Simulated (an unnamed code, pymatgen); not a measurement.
# An unknown phase: cell and symmetry from its lines

A single-phase powder gives the lines below with X-rays of λ = 1.2398 Å. It contains Rh, Cr and S.

Simulated with pymatgen: kinematic powder X-ray diffraction, neutral independent atoms without anomalous dispersion, Lorentz-polarisation factor of an unpolarised beam without monochromator; isotropic B of 1.19 Å² (Rh), 1.14 Å² (Cr) and 1.78 Å² (S). Listed are lines of intensity 0.5 or more between 2° and 40°.

| 2θ (°) | d (Å) | I |
| --- | --- | --- |
| 12.905 | 5.5160 | 100.0 |
| 13.604 | 5.2341 | 7.1 |
| 15.205 | 4.6856 | 6.4 |
| 21.204 | 3.3692 | 2.8 |
| 21.816 | 3.2758 | 2.6 |
| 24.835 | 2.8828 | 2.1 |
| 24.901 | 2.8753 | 3.7 |
| 25.279 | 2.8330 | 34.0 |
| 25.955 | 2.7605 | 16.1 |
| 25.978 | 2.7580 | 0.5 |
| 26.196 | 2.7355 | 1.1 |
| 27.404 | 2.6171 | 0.5 |
| 30.607 | 2.3487 | 63.6 |
| 30.686 | 2.3428 | 31.5 |
| 32.879 | 2.1904 | 14.9 |
| 33.457 | 2.1536 | 0.9 |
| 33.753 | 2.1353 | 2.0 |
| 33.772 | 2.1342 | 1.6 |
| 34.319 | 2.1011 | 6.4 |
| 34.907 | 2.0668 | 1.5 |
| 36.914 | 1.9580 | 0.6 |
| 37.601 | 1.9235 | 1.2 |
| 38.997 | 1.8572 | 0.5 |
| 39.406 | 1.8387 | 3.9 |
| 39.620 | 1.8292 | 4.6 |
| 39.951 | 1.8146 | 9.2 |

Find the lattice, the cell and the symmetry.

The lines index on monoclinic axes, where 1/d² = h²a*² + k²b*² + l²c*² + 2hl a*c* cos β*. Least squares over the listed lines gives a*² = 0.036502, b*² = 0.088092, c*² = 0.032866 and 2a*c* cos β* = 0.023820 Å⁻².

```
2θ (°)  1/d² obs     hkl  1/d² calc
12.905   0.03286     001    0.03287
13.604   0.03650     100    0.03650
15.205   0.04555  1 0 -1    0.04555
21.204   0.08809     010    0.08809
21.816   0.09319     101    0.09319
24.835   0.12033  1 0 -2    0.12033
24.901   0.12096     011    0.12096
25.279   0.12460     110    0.12459
25.955   0.13124  2 0 -1    0.13123
25.978   0.13147     002    0.13146
26.196   0.13364  1 1 -1    0.13364
27.404   0.14601     200    0.14601
30.607   0.18128     111    0.18128
30.686   0.18219  2 0 -2    0.18219
32.879   0.20842  1 1 -2    0.20842
33.457   0.21560     102    0.21560
33.753   0.21932  2 1 -1    0.21933
33.772   0.21956     012    0.21956
```

(The table shows the first 18 lines; the rest index alike.) Cell: a = 5.5740 Å, b = 3.3692 Å, c = 5.8742 Å, β = 110.11°; volume 103.6 Å³. Other choices of a and c in the same plane describe the same lattice.

In the true structure no condition holds for general hkl: the lattice is primitive. The space group sets no further condition on zones or rows. Absences alone leave P2, Pm and P2/m; intensities must choose among them.

The lines alone don't give the cell's content. In the model, 1 formula unit of CrRhS4 fills the cell, 17.3 Å³ a site, density 4.54 g/cm³.

The structure behind the pattern is CrRhS₄ in P2/m (no. 10):

```csv
site,atom,x,y,z
1g,Rh,1/2,0,1/2
1f,Cr,0,1/2,1/2
2m,S,0.7562,0,0.2541
2n,S,0.2478,1/2,0.2539
```

The structure is made up (other elements in a known structure type) and was relaxed with DFT (PBEsol) in that symmetry; it need not be stable.

Measured cost of the runs behind these results (CrRhS4), all on 4 threads of Arm Neoverse V2, shared host:

| program | run | level | atoms | k-mesh | cutoff | wall time |
| --- | --- | --- | --- | --- | --- | --- |
| pymatgen | X-ray powder pattern | – | – | – | – | 1.1 s |
| unnamed code | cell relaxation | PBEsol, spin-polarised | 6 | 5×7×5 | 420 eV | 50 s |

[Logs are printed without paths, hosts, clocks, repeated set-up lines and the standing remarks that a program may print on its own settings, such as how far it seeks lower states.]

[A formula made up here can match a known compound.]
